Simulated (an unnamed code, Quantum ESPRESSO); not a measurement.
# Mode couplings of HfMo in the B2 ordering in a second program, part 4 of 7

Each step names its level of theory.

So far, highest frequency, solved or plainly interpolated (cm⁻¹): step 4 (phonons and couplings with ph.x: Fermi–Dirac smearing of …) 175. The relaxed cell has a = 3.324 Å (conventional setting).

The structure was built from a prototype and need not be the compound's stable phase.

## Step 6: Phonons and couplings with ph.x: Fermi–Dirac smearing of 0.1 eV (run 2)

Level of this step: DFT PBE, scalar-relativistic, plane waves, GBRV ultrasoft pseudopotentials (Quantum ESPRESSO).

ph.x gives each mode's frequency and linewidth; λ of a mode follows from Gaussian double-delta sums over the k mesh, here at four widths.

Contents of ph.in:

```
phonons and couplings
&inputph
   prefix = 'x'
   outdir = './tmp'
   tr2_ph = 1.0d-15
   fildyn = 'x.dyn'
   fildvscf = 'dvscf'
   ldisp = .true.
   nq1 = 2
   nq2 = 2
   nq3 = 2
   electron_phonon = 'simple'
   el_ph_ngauss = 0
   el_ph_sigma = 0.00734986
   el_ph_nsigma = 4
   alpha_mix(1) = 0.5
   amass(1) = 178.49
   amass(2) = 95.95
/
```

Run with:

```
OMP_NUM_THREADS=1 mpirun -n 4 ph.x -nk 4 -in ph.in > ph.x.log
```

Log:

```text
[banner, memory and clock lines left out]
Program PHONON v.7.5

     ./tmp/x.save/

     IMPORTANT: XC functional enforced from input :
     Exchange-correlation= PBE
                           (   1   4   3   4   0   0   0)
     Any further DFT definition will be discarded
     Please, verify this is what you really want

     G-vector sticks info

     Check: negative core charge=   -0.000002

     negative rho (up, down):  1.118E-01 0.000E+00
     Reading collected, re-writing distributed wavefunctions in ./tmp/

     Dynamical matrices for ( 2, 2, 2)  uniform grid of q-points
     (   4 q-points):
       N         xq(1)         xq(2)         xq(3)
       1   0.000000000   0.000000000   0.000000000
       2   0.000000000   0.000000000  -0.500000000
       3   0.000000000  -0.500000000  -0.500000000
       4  -0.500000000  -0.500000000  -0.500000000

     Number and degeneracy of irreps per q-point
       N         xq(1)         xq(2)         xq(3)   N irreps
       1   0.000000000   0.000000000   0.000000000       2
        3   3
       2   0.000000000   0.000000000  -0.500000000       4
        1   2   1   2
       3   0.000000000  -0.500000000  -0.500000000       4
        1   1   2   2
       4  -0.500000000  -0.500000000  -0.500000000       2
        3   3

     Saving dvscf to file. Distribute only q points, not irreducible representations.

     Calculation of q =    0.0000000   0.0000000   0.0000000

     phonons and couplings

     bravais-lattice index     =            1
     lattice parameter (alat)  =       6.2814  a.u.
     unit-cell volume          =     247.8419 (a.u.)^3
     number of atoms/cell      =            2
     number of atomic types    =            2
     kinetic-energy cut-off    =      35.0000  Ry
     charge density cut-off    =     280.0000  Ry
     convergence threshold     =      1.0E-15
     beta                      =       0.5000
     number of iterations used =            4
     Exchange-correlation= PBE
                           (   1   4   3   4   0   0   0)

     celldm(1)=    6.28143  celldm(2)=    0.00000  celldm(3)=    0.00000
     celldm(4)=    0.00000  celldm(5)=    0.00000  celldm(6)=    0.00000

     crystal axes: (cart. coord. in units of alat)
               a(1) = (  1.0000  0.0000  0.0000 )
               a(2) = (  0.0000  1.0000  0.0000 )
               a(3) = (  0.0000  0.0000  1.0000 )

     reciprocal axes: (cart. coord. in units 2 pi/alat)
               b(1) = (  1.0000  0.0000  0.0000 )
               b(2) = (  0.0000  1.0000  0.0000 )
               b(3) = (  0.0000  0.0000  1.0000 )

     Atoms inside the unit cell:

     Cartesian axes

     site n.  atom      mass           positions (alat units)
        1  Hf    178.4900   tau(    1) = (    0.00000    0.00000    0.00000  )
        2  Mo     95.9500   tau(    2) = (    0.50000    0.50000    0.50000  )

     Computing dynamical matrix for
                    q = (   0.0000000   0.0000000   0.0000000 )

     49 Sym.Ops. (with q -> -q+G )

     G cutoff =  279.8432  (  19549 G-vectors)     FFT grid: ( 36, 36, 36)
     G cutoff =  139.9216  (   6931 G-vectors)  smooth grid: ( 24, 24, 24)

     number of k points=    20  Fermi-Dirac smearing, width (Ry)=  0.0073

     PseudoPot. # 1 for Hf read from file:
     ./pseudo/Hf.upf
     Pseudo is Ultrasoft + core correction, Zval = 12.0
     Using radial grid of  921 points,  8 beta functions with:
                l(1) =   0
                l(2) =   0
                l(3) =   0
                l(4) =   1
                l(5) =   1
                l(6) =   2
                l(7) =   2
                l(8) =   3
     Q(r) pseudized with  6 coefficients,  rinner =    1.200   1.200   1.200
                                                       1.200   1.200   1.200
                                                       1.200

     PseudoPot. # 2 for Mo read from file:
     ./pseudo/Mo.upf
     Pseudo is Ultrasoft + core correction, Zval = 14.0
     Using radial grid of  889 points,  6 beta functions with:
                l(1) =   0
                l(2) =   0
                l(3) =   1
                l(4) =   1
                l(5) =   2
                l(6) =   2
     Q(r) pseudized with  6 coefficients,  rinner =    1.000   1.000   1.000
                                                       1.000   1.000

     Mode symmetry, O_h (m-3m)  point group:

     Atomic displacements:
     There are    2 irreducible representations

     Representation     1      3 modes -  To be done

     Representation     2      3 modes -  To be done

     Alpha used in Ewald sum =   2.7000

     negative rho (up, down):  1.118E-01 0.000E+00

     Representation #   1 modes #   1   2   3

     Self-consistent Calculation

     Pert. #  1: Fermi energy shift (Ry) =     0.0000E+00     0.0000E+00
     Pert. #  2: Fermi energy shift (Ry) =     0.0000E+00     0.0000E+00
     Pert. #  3: Fermi energy shift (Ry) =     0.0000E+00     0.0000E+00

      thresh= 1.000E-02 alpha_mix =  0.500 |ddv_scf|^2 =  4.727E-06

     Pert. #  1: Fermi energy shift (Ry) =     0.0000E+00     0.0000E+00
     Pert. #  2: Fermi energy shift (Ry) =     0.0000E+00     0.0000E+00
     Pert. #  3: Fermi energy shift (Ry) =     0.0000E+00     0.0000E+00

      thresh= 2.174E-04 alpha_mix =  0.500 |ddv_scf|^2 =  9.998E-08

     Pert. #  1: Fermi energy shift (Ry) =     0.0000E+00     0.0000E+00
     Pert. #  2: Fermi energy shift (Ry) =     0.0000E+00     0.0000E+00
     Pert. #  3: Fermi energy shift (Ry) =     0.0000E+00     0.0000E+00

      thresh= 3.162E-05 alpha_mix =  0.500 |ddv_scf|^2 =  3.069E-09

     Pert. #  1: Fermi energy shift (Ry) =     0.0000E+00     0.0000E+00
     Pert. #  2: Fermi energy shift (Ry) =     0.0000E+00     0.0000E+00
     Pert. #  3: Fermi energy shift (Ry) =     0.0000E+00     0.0000E+00

      thresh= 5.540E-06 alpha_mix =  0.500 |ddv_scf|^2 =  1.411E-10

     Pert. #  1: Fermi energy shift (Ry) =     0.0000E+00     0.0000E+00
     Pert. #  2: Fermi energy shift (Ry) =     0.0000E+00     0.0000E+00
     Pert. #  3: Fermi energy shift (Ry) =     0.0000E+00     0.0000E+00

      thresh= 1.188E-06 alpha_mix =  0.500 |ddv_scf|^2 =  7.004E-13

     Pert. #  1: Fermi energy shift (Ry) =     0.0000E+00     0.0000E+00
[...]
thresh= 8.369E-08 alpha_mix =  0.500 |ddv_scf|^2 =  2.955E-14

[...]
thresh= 1.719E-08 alpha_mix =  0.500 |ddv_scf|^2 =  1.661E-15

[...]
thresh= 4.076E-09 alpha_mix =  0.500 |ddv_scf|^2 =  2.125E-17

     End of self-consistent calculation

     Convergence has been achieved

     Representation #   2 modes #   4   5   6

     Self-consistent Calculation

[...]
k =-0.3333-0.1667-1.0000 (   860 PWs)   bands (ev):

[...]
k = 0.1667-0.5000-0.5000 (   860 PWs)   bands (ev):

[...]
k =-0.3333-1.0000-1.0000 (   868 PWs)   bands (ev):

[...]
k = 0.3333 0.3333 0.3333 (   862 PWs)   bands (ev):

[...]
22.5494  22.5494  24.6954  27.4188  29.0842  29.0842  29.7999

          k =-0.1667-0.1667-0.1667 (   868 PWs)   bands (ev):

[...]
20.9012  22.4109  22.4109  27.8733  28.3863  28.3863  33.7112

          k = 0.3333 0.3333-0.5000 (   876 PWs)   bands (ev):

[...]
22.4967  23.6400  26.3046  26.3784  27.9848  28.0584  30.4717

          k =-0.1667-0.1667-1.0000 (   859 PWs)   bands (ev):

[...]
21.1487  21.2362  24.1899  26.0487  27.8956  29.5909  32.6243

          k = 0.3333-0.5000-0.5000 (   884 PWs)   bands (ev):

   -43.4348 -42.6104 -16.8264 -16.8264 -16.7712 -12.2907 -12.2907 -12.2376
    15.2884  15.8020  15.8744  15.8744  17.4695  17.4695  20.1533  20.3911
    23.1693  24.1201  26.2228  26.8590  27.3168  27.3168  30.5401

          k =-0.1667-1.0000-1.0000 (   860 PWs)   bands (ev):

   -43.4772 -42.6207 -16.7411 -16.6994 -16.6994 -12.1142 -12.0342 -12.0342
    11.2738  14.2194  14.3400  17.7145  17.7145  18.0009  20.3389  21.3815
    22.2921  22.2921  23.6741  24.8996  28.7137  28.7137  32.7467

          k =-0.5000-0.5000-0.5000 (   912 PWs)   bands (ev):

   -43.4321 -42.6078 -16.8096 -16.8096 -16.8096 -12.3084 -12.3084 -12.3084
    16.0162  16.0162  16.0162  16.8241  16.8241  16.8241  20.1791  20.1791
    24.1718  24.1718  25.6798  25.7359  28.4436  28.4436  28.4436

          k =-1.0000-1.0000-1.0000 (   847 PWs)   bands (ev):

   -43.4845 -42.6181 -16.7087 -16.7087 -16.7087 -12.0287 -12.0287 -12.0287
    10.7032  13.9216  13.9216  17.7938  17.7938  17.7938  21.1433  21.1433
    24.1478  24.1478  24.1478  26.2532  26.2532  26.2532  34.3472

     the Fermi energy is    17.3980 ev

     Writing config to output data dir ./tmp/_ph0/x.q_4/x.save/ :
     XML data file

     phonons and couplings

     bravais-lattice index     =            1
     lattice parameter (alat)  =       6.2814  a.u.
     unit-cell volume          =     247.8419 (a.u.)^3
     number of atoms/cell      =            2
     number of atomic types    =            2
     kinetic-energy cut-off    =      35.0000  Ry
     charge density cut-off    =     280.0000  Ry
     convergence threshold     =      1.0E-15
     beta                      =       0.5000
     number of iterations used =            4
     Exchange-correlation= PBE
                           (   1   4   3   4   0   0   0)

     celldm(1)=    6.28143  celldm(2)=    0.00000  celldm(3)=    0.00000
     celldm(4)=    0.00000  celldm(5)=    0.00000  celldm(6)=    0.00000

     crystal axes: (cart. coord. in units of alat)
               a(1) = (  1.0000  0.0000  0.0000 )
               a(2) = (  0.0000  1.0000  0.0000 )
               a(3) = (  0.0000  0.0000  1.0000 )

     reciprocal axes: (cart. coord. in units 2 pi/alat)
               b(1) = (  1.0000  0.0000  0.0000 )
               b(2) = (  0.0000  1.0000  0.0000 )
               b(3) = (  0.0000  0.0000  1.0000 )

     Atoms inside the unit cell:

     Cartesian axes

     site n.  atom      mass           positions (alat units)
        1  Hf    178.4900   tau(    1) = (    0.00000    0.00000    0.00000  )
        2  Mo     95.9500   tau(    2) = (    0.50000    0.50000    0.50000  )

     Computing dynamical matrix for
                    q = (  -0.5000000  -0.5000000  -0.5000000 )

     49 Sym.Ops. (with q -> -q+G )

     G cutoff =  279.8432  (  19549 G-vectors)     FFT grid: ( 36, 36, 36)
     G cutoff =  139.9216  (   6931 G-vectors)  smooth grid: ( 24, 24, 24)

     number of k points=    40  Fermi-Dirac smearing, width (Ry)=  0.0073

     PseudoPot. # 1 for Hf read from file:
     ./pseudo/Hf.upf
     Pseudo is Ultrasoft + core correction, Zval = 12.0
     Using radial grid of  921 points,  8 beta functions with:
[...]
l(7) =   2
                l(8) =   3
     Q(r) pseudized with  6 coefficients,  rinner =    1.200   1.200   1.200
                                                       1.200   1.200   1.200
                                                       1.200

     PseudoPot. # 2 for Mo read from file:
     ./pseudo/Mo.upf
     Pseudo is Ultrasoft + core correction, Zval = 14.0
     Using radial grid of  889 points,  6 beta functions with:
                l(1) =   0
                l(2) =   0
                l(3) =   1
                l(4) =   1
                l(5) =   2
                l(6) =   2
     Q(r) pseudized with  6 coefficients,  rinner =    1.000   1.000   1.000
                                                       1.000   1.000

     Mode symmetry, O_h (m-3m)  point group:

     Atomic displacements:
     There are    2 irreducible representations

     Representation     1      3 modes -  To be done

     Representation     2      3 modes -  To be done

     Alpha used in Ewald sum =   2.7000

     negative rho (up, down):  1.118E-01 0.000E+00

     Representation #   1 modes #   1   2   3

     Self-consistent Calculation

[...]
End of self-consistent calculation

     Convergence has been achieved

     Representation #   2 modes #   4   5   6

     Self-consistent Calculation

      thresh= 1.000E-02 alpha_mix =  0.500 |ddv_scf|^2 =  6.758E-06

      thresh= 2.600E-04 alpha_mix =  0.500 |ddv_scf|^2 =  6.531E-07

      thresh= 8.081E-05 alpha_mix =  0.500 |ddv_scf|^2 =  1.009E-08

      thresh= 1.004E-05 alpha_mix =  0.500 |ddv_scf|^2 =  1.034E-10

      thresh= 1.017E-06 alpha_mix =  0.500 |ddv_scf|^2 =  1.358E-12

      thresh= 1.165E-07 alpha_mix =  0.500 |ddv_scf|^2 =  1.158E-13

      thresh= 3.403E-08 alpha_mix =  0.500 |ddv_scf|^2 =  4.232E-15

      thresh= 6.505E-09 alpha_mix =  0.500 |ddv_scf|^2 =  7.592E-17

     End of self-consistent calculation

     Convergence has been achieved

     Number of q in the star =    1
     List of q in the star:
          1  -0.500000000  -0.500000000  -0.500000000

     Diagonalizing the dynamical matrix

     q = (   -0.500000000  -0.500000000  -0.500000000 )

 **************************************************************************
     freq (    1) =       4.038823 [THz] =     134.720630 [cm-1]
     freq (    2) =       4.038823 [THz] =     134.720630 [cm-1]
     freq (    3) =       4.038823 [THz] =     134.720630 [cm-1]
     freq (    4) =       4.103053 [THz] =     136.863123 [cm-1]
     freq (    5) =       4.103053 [THz] =     136.863123 [cm-1]
     freq (    6) =       4.103053 [THz] =     136.863123 [cm-1]
 **************************************************************************

     Mode symmetry, O_h (m-3m)  point group:

     freq (   1-   3) =        134.7  [cm-1]   --> T_1u G_15  G_4-
     freq (   4-   6) =        136.9  [cm-1]   --> T_2g G_25' G_5+

     Gaussian Broadening:   0.007 Ry, ngauss=   0
     DOS = 21.291969 states/spin/Ry/Unit Cell at Ef= 17.383839 eV
     double delta at Ef =680.602952
[...]
Gaussian Broadening:   0.015 Ry, ngauss=   0
     DOS = 21.962450 states/spin/Ry/Unit Cell at Ef= 17.390868 eV
     double delta at Ef =**********
[...]
Gaussian Broadening:   0.022 Ry, ngauss=   0
     DOS = 21.346665 states/spin/Ry/Unit Cell at Ef= 17.405278 eV
     double delta at Ef =920.755166
[...]
lambda(    5)=  0.2717   gamma=   93.24 GHz
     lambda(    6)=  0.2717   gamma=   93.24 GHz

     Gaussian Broadening:   0.029 Ry, ngauss=   0
     DOS = 20.649890 states/spin/Ry/Unit Cell at Ef= 17.423827 eV
     double delta at Ef =827.323841
     lambda(    1)=  0.0606   gamma=   19.48 GHz
     lambda(    2)=  0.0606   gamma=   19.48 GHz
     lambda(    3)=  0.0606   gamma=   19.48 GHz
     lambda(    4)=  0.2894   gamma=   96.06 GHz
     lambda(    5)=  0.2894   gamma=   96.06 GHz
     lambda(    6)=  0.2894   gamma=   96.06 GHz
```

Numbers from this step:

* highest frequency, solved or plainly interpolated: 175.0 cm⁻¹
* omega log against width: 12.47, 13, 13.26, 13.39 meV, at widths 0.1 to 0.4 eV

As ph.x prints them, no sum rule imposed; at the zone centre the sum is no linewidth. Double-delta sums:

| q1 | q2 | q3 | star | mode | omega (meV) | lambda_q, sigma 0.1 eV | lambda_q, sigma 0.2 eV | lambda_q, sigma 0.3 eV | lambda_q, sigma 0.4 eV | half width at sigma 0.2 (meV) |
| --- | --- | --- | --- | --- | --- | --- | --- | --- | --- | --- |
| 0 | 0 | 0 | 1 | 1 | 0.7793 | 0 | 0 | 0 | 0 | 4.14e-5 |
| 0 | 0 | 0 | 1 | 2 | 0.7793 | 0 | 0 | 0 | 0 | 4.14e-5 |
| 0 | 0 | 0 | 1 | 3 | 0.7793 | 0 | 0 | 0 | 0 | 4.14e-5 |
| 0 | 0 | 0 | 1 | 4 | 21.7 | 5.00e-4 | 0.0573 | 0.0928 | 0.0952 | 0.1368 |
| 0 | 0 | 0 | 1 | 5 | 21.7 | 5.00e-4 | 0.0573 | 0.0928 | 0.0952 | 0.1368 |
| 0 | 0 | 0 | 1 | 6 | 21.7 | 5.00e-4 | 0.0573 | 0.0928 | 0.0952 | 0.1368 |
| 0 | 0 | 0.5 | 3 | 1 | 10.81 | 0.0888 | 0.1149 | 0.1312 | 0.1343 | 0.06807 |
| 0 | 0 | 0.5 | 3 | 2 | 10.81 | 0.0888 | 0.1149 | 0.1312 | 0.1343 | 0.06807 |
| 0 | 0 | 0.5 | 3 | 3 | 15.51 | 0.3181 | 0.2045 | 0.2072 | 0.2066 | 0.2495 |
| 0 | 0 | 0.5 | 3 | 4 | 15.51 | 0.3181 | 0.2045 | 0.2072 | 0.2066 | 0.2495 |
| 0 | 0 | 0.5 | 3 | 5 | 18.54 | 0.1546 | 0.1932 | 0.1904 | 0.1813 | 0.3368 |
| 0 | 0 | 0.5 | 3 | 6 | 18.8 | 0.0011 | 0.02 | 0.0403 | 0.0488 | 0.03577 |
| 0 | 0.5 | 0.5 | 3 | 1 | 9.979 | 0.8641 | 0.8134 | 0.6867 | 0.5927 | 0.4108 |
| 0 | 0.5 | 0.5 | 3 | 2 | 9.979 | 0.8641 | 0.8134 | 0.6867 | 0.5927 | 0.4108 |
| 0 | 0.5 | 0.5 | 3 | 3 | 13.44 | 0.0273 | 0.0895 | 0.0988 | 0.099 | 0.08205 |
| 0 | 0.5 | 0.5 | 3 | 4 | 18.58 | 0.148 | 0.2742 | 0.2521 | 0.2191 | 0.48 |
| 0 | 0.5 | 0.5 | 3 | 5 | 18.58 | 0.148 | 0.2742 | 0.2521 | 0.2191 | 0.48 |
| 0 | 0.5 | 0.5 | 3 | 6 | 21.64 | 0.116 | 0.113 | 0.1025 | 0.0924 | 0.2684 |
| 0.5 | 0.5 | 0.5 | 1 | 1 | 16.7 | 0.0354 | 0.0464 | 0.0531 | 0.0606 | 0.06559 |
| 0.5 | 0.5 | 0.5 | 1 | 2 | 16.7 | 0.0354 | 0.0464 | 0.0531 | 0.0606 | 0.06559 |
| 0.5 | 0.5 | 0.5 | 1 | 3 | 16.7 | 0.0354 | 0.0464 | 0.0531 | 0.0606 | 0.06559 |
| 0.5 | 0.5 | 0.5 | 1 | 4 | 16.97 | 0.052 | 0.2093 | 0.2717 | 0.2894 | 0.3056 |
| 0.5 | 0.5 | 0.5 | 1 | 5 | 16.97 | 0.052 | 0.2093 | 0.2717 | 0.2894 | 0.3056 |
| 0.5 | 0.5 | 0.5 | 1 | 6 | 16.97 | 0.052 | 0.2093 | 0.2717 | 0.2894 | 0.3056 |

Mean over the q mesh without its centre; few wavevectors enter, so none of the widths can be taken as converged. Coupling constant λ, lambda against Gaussian width:

```
Gaussian width (eV)  coupling constant λ, lambda
              0.100                         1.38
              0.200                         1.49
              0.300                         1.42
              0.400                         1.32
```

λ runs from 1.38 at 0.1 eV to 1.32 at 0.4 eV.

[end of part 4 of 7]

[Logs are printed without paths, hosts, clocks, repeated set-up lines and the standing remarks that a program may print on its own settings, such as how far it seeks lower states.]

[Hosts, paths, dates, database ids (printed as entryN), source tags and the programs' standing remarks are cut or masked in the printed files.]
